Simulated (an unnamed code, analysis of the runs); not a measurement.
# linear In chain: one bond drawn out, part 3 of 4

Aim: how does the conductance of a linear In chain fall as one bond is opened?

unnamed code; DFT PBE, plane waves, PAW; relaxation of a chain's period (the session's first sound run).

So far, conductance of the junction (G₀): step 4 (the open system, stretch of the bond -0.2 Å) 2.96; step 5 (stretch of the bond 0.3 Å) 2.89. Also conductance of the lead as this run defines it (G₀): step 3 (the perfect wire) 3.00.

## (6) Landauer integrals

This step: Landauer integrals over the computed T(E), interpolated linearly between its energies (analysis of the runs above).

Conductance and thermopower are moments of T(E) over the thermal window; sliding the window along E stands for a gate that leaves T(E) rigid.

This step gave:

```yaml
conductance_at_300_k_interpolated_from_t_e: 2.891 G₀
thermopower_at_300_k: -0.9727 μV/K
lorenz_number_over_l0: 0.9735
```

T(E) held rigid; rough near sharp steps of T(E). The conductance at 300 K by shift of the leads' level:

| shift of the leads' level (eV) | conductance at 300 K (G₀) |
| --- | --- |
| -1.40 | 0.0110 |
| -1.30 | 0.334 |
| -1.20 | 0.938 |
| -1.10 | 0.977 |
| -1.00 | 0.977 |
| -0.85 | 0.975 |
| -0.75 | 0.974 |
| -0.65 | 0.974 |
| -0.55 | 0.973 |
| -0.45 | 0.973 |
| -0.35 | 0.975 |
| -0.25 | 1.07 |
| -0.15 | 2.17 |
| -0.05 | 2.86 |
| 0.05 | 2.89 |
| 0.20 | 2.84 |
| 0.30 | 2.80 |
| 0.40 | 2.78 |
| 0.50 | 2.78 |
| 0.60 | 2.78 |
| 0.70 | 2.79 |
| 0.80 | 2.79 |
| 0.90 | 2.80 |
| 1.00 | 2.81 |
| 1.10 | 2.81 |
| 1.25 | 2.82 |
| 1.35 | 2.83 |
| 1.45 | 2.83 |
| 1.55 | 2.83 |
| 1.65 | 2.83 |

T(E) held rigid; rough near sharp steps of T(E). Table of thermopower at 300 K by shift of the leads' level:

| shift of the leads' level (eV) | thermopower at 300 K (μV/K) |
| --- | --- |
| -1.40 | -466 |
| -1.30 | -158 |
| -1.20 | -15.5 |
| -1.10 | -0.515 |
| -1.00 | 0.0955 |
| -0.85 | 0.0691 |
| -0.75 | 0.0493 |
| -0.65 | 0.0350 |
| -0.55 | 0.0250 |
| -0.45 | -0.0156 |
| -0.35 | -1.42 |
| -0.25 | -28.1 |
| -0.15 | -44.4 |
| -0.05 | -5.08 |
| 0.05 | 0.340 |
| 0.20 | 0.984 |
| 0.30 | 0.715 |
| 0.40 | 0.341 |
| 0.50 | 0.0433 |
| 0.60 | -0.127 |
| 0.70 | -0.195 |
| 0.80 | -0.204 |
| 0.90 | -0.189 |
| 1.00 | -0.170 |
| 1.10 | -0.151 |
| 1.25 | -0.124 |
| 1.35 | -0.102 |
| 1.45 | -0.0740 |
| 1.55 | -0.0402 |
| 1.65 | -9.5e-4 |

The two levels move by half the bias each and T(E) is held rigid. Current from the zero-bias T(E) against bias:

| bias (V) | current from the zero-bias T(E) (μA) |
| --- | --- |
| 0.000 | 0 |
| 0.100 | 22.4 |
| 0.200 | 44.3 |
| 0.300 | 65.0 |
| 0.400 | 82.9 |
| 0.500 | 98.6 |
| 0.600 | 113 |
| 0.700 | 128 |
| 0.800 | 143 |
| 0.900 | 157 |
| 1.000 | 172 |
| 1.100 | 186 |
| 1.200 | 201 |
| 1.300 | 215 |
| 1.400 | 230 |
| 1.500 | 244 |
| 1.600 | 259 |
| 1.700 | 274 |
| 1.800 | 288 |
| 1.900 | 303 |
| 2.000 | 318 |

By hand, Mott's formula: S = −(π²k²T/3e) d ln T/dE, and π²k²T/3e = 7.33 μV/K × eV at 300 K. The computed T is 2.88 at -0.075 eV and 2.89 at +0.065 eV, so d ln T/dE ≈ 0.0214 per eV and S ≈ -0.157 μV/K, against -0.973 from the integrals.

The thermopower is -0.973 μV/K. The Lorenz ratio is 0.97, where the Wiedemann-Franz law gives 1. Moving the level by up to 0.1 eV either way gives -18 to 0.82 μV/K.

## (7) Transmission between the leads, stretch of the bond 0.7 Å

This step: DFT PBE, plane waves, PAW; transmission of a junction in a chain (unnamed code).

The bond is now opened by 0.7 Å, the other bonds kept.

The cell differs from the one that the last finished run ended in (c 35.007 → 35.407 Å).

The input, input.yaml:

```yaml
crystal:
  lattice:
    - [7.5, 0.0, 0.0]
    - [0.0, 7.5, 0.0]
    - [0.0, 0.0, 35.4072660802]
  atoms:
    - { symbol: In, position: [0.5, 0.5, 0.0] }
    - { symbol: In, position: [0.5, 0.5, 0.081685837] }
    - { symbol: In, position: [0.5, 0.5, 0.163371674] }
    - { symbol: In, position: [0.5, 0.5, 0.245057512] }
    - { symbol: In, position: [0.5, 0.5, 0.326743349] }
    - { symbol: In, position: [0.5, 0.5, 0.408429186] }
    - { symbol: In, position: [0.5, 0.5, 0.509884977] }
    - { symbol: In, position: [0.5, 0.5, 0.591570814] }
    - { symbol: In, position: [0.5, 0.5, 0.673256651] }
    - { symbol: In, position: [0.5, 0.5, 0.754942488] }
    - { symbol: In, position: [0.5, 0.5, 0.836628326] }
    - { symbol: In, position: [0.5, 0.5, 0.918314163] }
kpoints:
  mp_grid: { grid: [1, 1, 4] }
scf:
  occupations: { method: fermi_dirac, width: 0.05 }
hamiltonian:
  xc: pbe
output:
  transmission:
    e_range: [-2, 2]
    de: 0.035
    kmesh: [1, 1]
    reduced_basis: true
    leads: [[11, 0]]
  dos: { projected: true, e_range: [-4, 3] }
  write_potential: true
  write_density: true
  volumetric_format: npy
```

Launch:

```console
> dft run input.yaml --threads 4 --pin off --max-ram 8192MiB --backend cpu --events-out ev --progress --plain --runs-dir out
```

Numbers of over 12 decimals in the logs are rounded to 6 here.

The log of the run:

```text
[...]
Crystal: 12 atoms, lattice volume = 1991.659 Å³
Basis set: ecut = 420 eV, 38975 PW (Γ)
Bands: 94, of which v1, the nominal top of the filled ones, is band 78 counted from 1 (77 counted from 0)
Symmetry: 16 space group operations
[...]
k-points: 3 of 4
[...]
basis      : 497 plane waves across, 45 finite elements along
  points     : 1, standing for a mesh of 1 x 1
[...]
filled         : 10.7 meV over the level at which it is neutral
    channels       : 3.000000e0 a spin
[...]
junction   : crystal 0 to crystal 0, -1.45 to 31.07 Å
    transmission   : 2.453447e0 a spin
[...]
conductance    : 3.3258e14 S/m² at 300 K (3.3226e14 on every other energy)
[...]
resistance     : 5.8617e-4 Ω µm² beyond half of each lead's own
[key lines of the parts left out:]
SCF converged after 11 iterations
Free energy (F): -67159.148623 eV
Fermi energy:    -1.141449 eV
```

It took 39 s on 4 threads of Arm Neoverse V2, shared host; peak memory 3.1 GiB; 2.4 min of CPU time.

The conductance is 2.41 G₀, with 3 channels a spin open in the lead. The conductance is 0.83 times that of the last run that gave one. The lead's Hamiltonian steps by 2.7 meV, which the program lets pass, though it counts in the error estimate.

## (8) Transmission, stretch of the bond 1.2 Å

The bond is now opened by 1.2 Å, the other bonds kept.

The cell differs from the one that the last finished run ended in (c 35.407 → 35.907 Å).

input.yaml, the sections that differ from step 7:

```yaml
crystal:
  lattice:
    - [7.5, 0.0, 0.0]
    - [0.0, 7.5, 0.0]
    - [0.0, 0.0, 35.9072660802]
  atoms:
    - { symbol: In, position: [0.5, 0.5, 0.0] }
    - { symbol: In, position: [0.5, 0.5, 0.080548382] }
    - { symbol: In, position: [0.5, 0.5, 0.161096763] }
    - { symbol: In, position: [0.5, 0.5, 0.241645145] }
    - { symbol: In, position: [0.5, 0.5, 0.322193527] }
    - { symbol: In, position: [0.5, 0.5, 0.402741908] }
    - { symbol: In, position: [0.5, 0.5, 0.51670971] }
    - { symbol: In, position: [0.5, 0.5, 0.597258092] }
    - { symbol: In, position: [0.5, 0.5, 0.677806473] }
    - { symbol: In, position: [0.5, 0.5, 0.758354855] }
    - { symbol: In, position: [0.5, 0.5, 0.838903237] }
    - { symbol: In, position: [0.5, 0.5, 0.919451618] }
# kpoints, scf, hamiltonian, output: as in step 7
```

The log of the run:

```text
[...]
Crystal: 12 atoms, lattice volume = 2019.784 Å³
Basis set: ecut = 420 eV, 39513 PW (Γ)
Bands: 94, of which v1, the nominal top of the filled ones, is band 78 counted from 1 (77 counted from 0)
Symmetry: 16 space group operations
[...]
k-points: 3 of 4
[...]
basis      : 497 plane waves across, 45 finite elements along
  points     : 1, standing for a mesh of 1 x 1
[...]
filled         : 7.1 meV over the level at which it is neutral
    channels       : 3.000000e0 a spin
[...]
junction   : crystal 0 to crystal 0, -1.45 to 31.57 Å
    transmission   : 1.547075e0 a spin
[...]
conductance    : 2.0529e14 S/m² at 300 K (2.0477e14 on every other energy)
[...]
resistance     : 2.4505e-3 Ω µm² beyond half of each lead's own
[key lines of the parts left out:]
SCF converged after 12 iterations
Free energy (F): -67159.008485 eV
Fermi energy:    -1.153364 eV
```

Run time: 40 s. Hardware: 4 threads; peak memory 3.1 GiB.

The conductance is 1.49 G₀, with 3 channels a spin open in the lead. The conductance is 0.62 times that of the last run that gave one. The lead's Hamiltonian steps by 3.7 meV, which the program lets pass, though it counts in the error estimate.

## (9) Transmission between the leads, stretch of the bond 1.8 Å

The bond is now opened by 1.8 Å, the other bonds kept.

The cell differs from the one that the last finished run ended in (c 35.907 → 36.507 Å).

The input, input.yaml:

```yaml
crystal:
  lattice:
    - [7.5, 0.0, 0.0]
    - [0.0, 7.5, 0.0]
    - [0.0, 0.0, 36.5072660802]
  atoms:
    - { symbol: In, position: [0.5, 0.5, 0.0] }
    - { symbol: In, position: [0.5, 0.5, 0.079224562] }
    - { symbol: In, position: [0.5, 0.5, 0.158449124] }
    - { symbol: In, position: [0.5, 0.5, 0.237673687] }
    - { symbol: In, position: [0.5, 0.5, 0.316898249] }
    - { symbol: In, position: [0.5, 0.5, 0.396122811] }
    - { symbol: In, position: [0.5, 0.5, 0.524652627] }
    - { symbol: In, position: [0.5, 0.5, 0.603877189] }
    - { symbol: In, position: [0.5, 0.5, 0.683101751] }
    - { symbol: In, position: [0.5, 0.5, 0.762326313] }
    - { symbol: In, position: [0.5, 0.5, 0.841550876] }
    - { symbol: In, position: [0.5, 0.5, 0.920775438] }
kpoints:
  mp_grid: { grid: [1, 1, 4] }
scf:
  occupations: { method: fermi_dirac, width: 0.05 }
hamiltonian:
  xc: pbe
output:
  transmission:
    e_range: [-2, 2]
    de: 0.035
    kmesh: [1, 1]
    reduced_basis: true
    leads: [[11, 0]]
  dos: { projected: true, e_range: [-4, 3] }
  write_potential: true
  write_density: true
  volumetric_format: npy
  elf: true
```

The log of the run:

```text
[...]
Crystal: 12 atoms, lattice volume = 2053.534 Å³
Basis set: ecut = 420 eV, 40115 PW (Γ)
Bands: 94, of which v1, the nominal top of the filled ones, is band 78 counted from 1 (77 counted from 0)
Symmetry: 16 space group operations
[...]
k-points: 3 of 4
[...]
basis      : 497 plane waves across, 46 finite elements along
  points     : 1, standing for a mesh of 1 x 1
[...]
filled         : 5.2 meV over the level at which it is neutral
    channels       : 3.000000e0 a spin
[...]
junction   : crystal 0 to crystal 0, -1.45 to 32.17 Å
    transmission   : 6.367748e-1 a spin
[...]
conductance    : 8.3752e13 S/m² at 300 K (8.3444e13 on every other energy)
[...]
resistance     : 9.5173e-3 Ω µm² beyond half of each lead's own
[key lines of the parts left out:]
SCF converged after 13 iterations
Free energy (F): -67158.925261 eV
Fermi energy:    -1.179915 eV
```

Wall time 43 s (4 threads); peak memory 3.2 GiB; 2.6 min of CPU time.

The conductance is 0.608 G₀, with 3 channels a spin open in the lead. The conductance is 0.41 times that of the last run that gave one. The lead's Hamiltonian steps by 5.4 meV, which the program lets pass, though it counts in the error estimate.

## (10) Conductance and thermopower from T(E)

This step: Landauer integrals over the computed T(E), interpolated linearly between its energies (analysis of the runs above).

Numbers from this step:

```yaml
conductance_at_300_k_interpolated_from_t_e: 0.6055 G₀
thermopower_at_300_k: -5.791 μV/K
lorenz_number_over_l0: 0.8867
```

T(E) held rigid; rough near sharp steps of T(E). Table of conductance at 300 K by shift of the leads' level:

| shift of the leads' level (eV) | conductance at 300 K (G₀) |
| --- | --- |
| -1.35 | 0.00637 |
| -1.20 | 0.134 |
| -1.05 | 0.195 |
| -0.90 | 0.219 |
| -0.80 | 0.231 |
| -0.65 | 0.247 |
| -0.50 | 0.262 |
| -0.35 | 0.276 |
| -0.20 | 0.303 |
| -0.05 | 0.552 |
| 0.10 | 0.570 |
| 0.20 | 0.510 |
| 0.35 | 0.478 |
| 0.50 | 0.485 |
| 0.65 | 0.507 |
| 0.80 | 0.537 |
| 0.95 | 0.569 |
| 1.10 | 0.603 |
| 1.20 | 0.626 |
| 1.35 | 0.663 |
| 1.50 | 0.700 |
| 1.65 | 0.736 |

T(E) held rigid; rough near sharp steps of T(E). Thermopower at 300 K against shift of the leads' level:

| shift of the leads' level (eV) | thermopower at 300 K (μV/K) |
| --- | --- |
| -1.35 | -327 |
| -1.20 | -42.6 |
| -1.05 | -8.34 |
| -0.90 | -4.30 |
| -0.80 | -3.53 |
| -0.65 | -2.99 |
| -0.50 | -2.67 |
| -0.35 | -2.54 |
| -0.20 | -15.8 |
| -0.05 | -20.7 |
| 0.10 | 8.45 |
| 0.20 | 6.25 |
| 0.35 | 0.734 |
| 0.50 | -1.67 |
| 0.65 | -2.57 |
| 0.80 | -2.82 |
| 0.95 | -2.85 |
| 1.10 | -2.82 |
| 1.20 | -2.79 |
| 1.35 | -2.71 |
| 1.50 | -2.57 |
| 1.65 | -2.45 |

The two levels move by half the bias each and T(E) is held rigid. Current from the zero-bias T(E) against bias:

| bias (V) | current from the zero-bias T(E) (μA) |
| --- | --- |
| 0.000 | 0 |
| 0.100 | 4.62 |
| 0.200 | 8.84 |
| 0.300 | 12.5 |
| 0.400 | 15.8 |
| 0.500 | 18.9 |
| 0.600 | 21.9 |
| 0.700 | 24.8 |
| 0.800 | 27.7 |
| 0.900 | 30.6 |
| 1.000 | 33.5 |
| 1.100 | 36.4 |
| 1.200 | 39.3 |
| 1.300 | 42.2 |
| 1.400 | 45.1 |
| 1.500 | 48.1 |
| 1.600 | 51.1 |
| 1.700 | 54.0 |
| 1.800 | 57.0 |
| 1.900 | 60.1 |
| 2.000 | 63.1 |

The thermopower is -5.79 μV/K. The Lorenz ratio is 0.89, where the Wiedemann-Franz law gives 1. Moving the level by up to 0.1 eV either way gives -33 to 8.4 μV/K.

## (11) The open system, stretch of the bond 2.5 Å

This step: DFT PBE, plane waves, PAW; transmission of a junction in a chain (unnamed code).

The bond is now opened by 2.5 Å, the other bonds kept.

The cell differs from the one that the last finished run ended in (c 36.507 → 37.207 Å).

The input, input.yaml:

```yaml
crystal:
  lattice:
    - [7.5, 0.0, 0.0]
    - [0.0, 7.5, 0.0]
    - [0.0, 0.0, 37.2072660802]
  atoms:
    - { symbol: In, position: [0.5, 0.5, 0.0] }
    - { symbol: In, position: [0.5, 0.5, 0.077734069] }
    - { symbol: In, position: [0.5, 0.5, 0.155468137] }
    - { symbol: In, position: [0.5, 0.5, 0.233202206] }
    - { symbol: In, position: [0.5, 0.5, 0.310936274] }
    - { symbol: In, position: [0.5, 0.5, 0.388670343] }
    - { symbol: In, position: [0.5, 0.5, 0.533595588] }
    - { symbol: In, position: [0.5, 0.5, 0.611329657] }
    - { symbol: In, position: [0.5, 0.5, 0.689063726] }
    - { symbol: In, position: [0.5, 0.5, 0.766797794] }
    - { symbol: In, position: [0.5, 0.5, 0.844531863] }
    - { symbol: In, position: [0.5, 0.5, 0.922265931] }
kpoints:
  mp_grid: { grid: [1, 1, 4] }
scf:
  occupations: { method: fermi_dirac, width: 0.05 }
hamiltonian:
  xc: pbe
output:
  transmission:
    e_range: [-2, 2]
    de: 0.035
    kmesh: [1, 1]
    reduced_basis: true
    leads: [[11, 0]]
  dos: { projected: true, e_range: [-4, 3] }
  write_potential: true
  write_density: true
  volumetric_format: npy
```

The log of the run:

```text
[...]
Crystal: 12 atoms, lattice volume = 2092.909 Å³
Basis set: ecut = 420 eV, 40981 PW (Γ)
Bands: 94, of which v1, the nominal top of the filled ones, is band 78 counted from 1 (77 counted from 0)
Symmetry: 16 space group operations
[...]
k-points: 3 of 4
[...]
basis      : 497 plane waves across, 47 finite elements along
  points     : 1, standing for a mesh of 1 x 1
[...]
filled         : 5.0 meV over the level at which it is neutral
    channels       : 3.000000e0 a spin
[...]
junction   : crystal 0 to crystal 0, -1.45 to 32.87 Å
    transmission   : 1.822744e-1 a spin
[...]
conductance    : 2.4178e13 S/m² at 300 K (2.4102e13 on every other energy)
[...]
resistance     : 3.8937e-2 Ω µm² beyond half of each lead's own
[key lines of the parts left out:]
SCF converged after 13 iterations
Free energy (F): -67158.884981 eV
Fermi energy:    -1.217057 eV
```

Run time: 41 s. Hardware: 4 threads; peak memory 3.2 GiB; 2.5 min of CPU time.

The conductance is 0.176 G₀, with 3 channels a spin open in the lead. The conductance is 0.29 times that of the last run that gave one. The lead's Hamiltonian steps by 6.1 meV, which the program lets pass, though it counts in the error estimate.

## (12) The open system, stretch of the bond 3.3 Å

The bond is now opened by 3.3 Å, the other bonds kept.

The cell differs from the one that the last finished run ended in (c 37.207 → 38.007 Å).

input.yaml, the sections that differ from step 11:

```yaml
crystal:
  lattice:
    - [7.5, 0.0, 0.0]
    - [0.0, 7.5, 0.0]
    - [0.0, 0.0, 38.0072660802]
  atoms:
    - { symbol: In, position: [0.5, 0.5, 0.0] }
    - { symbol: In, position: [0.5, 0.5, 0.076097875] }
    - { symbol: In, position: [0.5, 0.5, 0.152195749] }
    - { symbol: In, position: [0.5, 0.5, 0.228293624] }
    - { symbol: In, position: [0.5, 0.5, 0.304391499] }
    - { symbol: In, position: [0.5, 0.5, 0.380489374] }
    - { symbol: In, position: [0.5, 0.5, 0.543412752] }
    - { symbol: In, position: [0.5, 0.5, 0.619510626] }
    - { symbol: In, position: [0.5, 0.5, 0.695608501] }
    - { symbol: In, position: [0.5, 0.5, 0.771706376] }
    - { symbol: In, position: [0.5, 0.5, 0.847804251] }
    - { symbol: In, position: [0.5, 0.5, 0.923902125] }
# kpoints, scf, hamiltonian, output: as in step 11
```

The log of the run:

```text
[...]
Crystal: 12 atoms, lattice volume = 2137.909 Å³
Basis set: ecut = 420 eV, 41831 PW (Γ)
Bands: 94, of which v1, the nominal top of the filled ones, is band 78 counted from 1 (77 counted from 0)
Symmetry: 16 space group operations
[...]
k-points: 3 of 4
[...]
basis      : 497 plane waves across, 48 finite elements along
  points     : 1, standing for a mesh of 1 x 1
[...]
filled         : 5.0 meV over the level at which it is neutral
    channels       : 3.000000e0 a spin
[...]
junction   : crystal 0 to crystal 0, -1.45 to 33.67 Å
    transmission   : 4.097523e-2 a spin
[...]
conductance    : 5.5090e12 S/m² at 300 K (5.4980e12 on every other energy)
[...]
resistance     : 1.7910e-1 Ω µm² beyond half of each lead's own
[key lines of the parts left out:]
SCF converged after 13 iterations
Free energy (F): -67158.868371 eV
Fermi energy:    -1.259735 eV
```

The job ended after 41 s (4 threads; peak memory 3.3 GiB; 2.5 min of CPU time).

The conductance is 0.0400 G₀, with 3 channels a spin open in the lead. The conductance is 0.23 times that of the last run that gave one. The lead's Hamiltonian steps by 6.3 meV, which the program lets pass, though it counts in the error estimate.

## (13) Transmission between the leads, stretch of the bond 4.2 Å

The bond is now opened by 4.2 Å, the other bonds kept.

The cell differs from the one that the last finished run ended in (c 38.007 → 38.907 Å).

input.yaml, the sections that differ from step 12:

```yaml
crystal:
  lattice:
    - [7.5, 0.0, 0.0]
    - [0.0, 7.5, 0.0]
    - [0.0, 0.0, 38.9072660802]
  atoms:
    - { symbol: In, position: [0.5, 0.5, 0.0] }
    - { symbol: In, position: [0.5, 0.5, 0.074337584] }
    - { symbol: In, position: [0.5, 0.5, 0.148675169] }
    - { symbol: In, position: [0.5, 0.5, 0.223012753] }
    - { symbol: In, position: [0.5, 0.5, 0.297350337] }
    - { symbol: In, position: [0.5, 0.5, 0.371687922] }
    - { symbol: In, position: [0.5, 0.5, 0.553974494] }
    - { symbol: In, position: [0.5, 0.5, 0.628312078] }
    - { symbol: In, position: [0.5, 0.5, 0.702649663] }
    - { symbol: In, position: [0.5, 0.5, 0.776987247] }
    - { symbol: In, position: [0.5, 0.5, 0.851324831] }
    - { symbol: In, position: [0.5, 0.5, 0.925662416] }
# kpoints, scf, hamiltonian, output: as in step 12
```

The log of the run:

```text
[...]
Crystal: 12 atoms, lattice volume = 2188.534 Å³
Basis set: ecut = 420 eV, 42771 PW (Γ)
Bands: 94, of which v1, the nominal top of the filled ones, is band 78 counted from 1 (77 counted from 0)
Symmetry: 16 space group operations
[...]
k-points: 3 of 4
[...]
basis      : 497 plane waves across, 49 finite elements along
  points     : 1, standing for a mesh of 1 x 1
[...]
filled         : 5.0 meV over the level at which it is neutral
    channels       : 3.000000e0 a spin
[...]
junction   : crystal 0 to crystal 0, -1.45 to 34.57 Å
    transmission   : 7.752938e-3 a spin
[...]
conductance    : 1.0560e12 S/m² at 300 K (1.0551e12 on every other energy)
[...]
resistance     : 9.4454e-1 Ω µm² beyond half of each lead's own
[key lines of the parts left out:]
SCF converged after 13 iterations
Free energy (F): -67158.862104 eV
Fermi energy:    -1.306329 eV
```

Elapsed: 42 s, on 4 threads; peak memory 3.4 GiB; 2.6 min of CPU time.

The transmission, one spin by energy, zero at the Fermi level:

| energy (eV) | transmission, one spin |
| --- | --- |
| -2.00 | 3.0e-4 |
| -1.90 | 2.4e-4 |
| -1.79 | 3.4e-5 |
| -1.69 | 0 |
| -1.58 | 0 |
| -1.48 | 0 |
| -1.37 | 0 |
| -1.23 | 7.7e-4 |
| -1.12 | 0.00135 |
| -1.02 | 0.00172 |
| -0.92 | 0.00204 |
| -0.81 | 0.00237 |
| -0.70 | 0.00272 |
| -0.60 | 0.00311 |
| -0.49 | 0.00354 |
| -0.39 | 0.00403 |
| -0.28 | 0.00457 |
| -0.18 | 0.00518 |
| -0.07 | 0.00668 |
| -0.01 | 0.00775 |
| 0.07 | 0.00815 |
| 0.17 | 0.00868 |
| 0.28 | 0.00955 |
| 0.38 | 0.0107 |
| 0.48 | 0.0121 |
| 0.59 | 0.0138 |
| 0.69 | 0.0158 |
| 0.80 | 0.0182 |
| 0.91 | 0.0211 |
| 1.01 | 0.0246 |
| 1.11 | 0.0289 |
| 1.22 | 0.0342 |
| 1.36 | 0.0434 |
| 1.47 | 0.0526 |
| 1.57 | 0.0646 |
| 1.68 | 0.0808 |
| 1.78 | 0.103 |
| 1.89 | 0.136 |
| 1.99 | 0.187 |

The conductance is 0.00767 G₀, with 3 channels a spin open in the lead. The conductance is 0.19 times that of the last run that gave one. The lead's Hamiltonian steps by 6.4 meV, which the program lets pass, though it counts in the error estimate.

[end of part 3 of 4]

[Logs are printed without paths, hosts, clocks, repeated set-up lines and the standing remarks that a program may print on its own settings, such as how far it seeks lower states.]

[Hosts, paths, dates, database ids (printed as entryN), source tags and the programs' standing remarks are cut or masked in the printed files.]
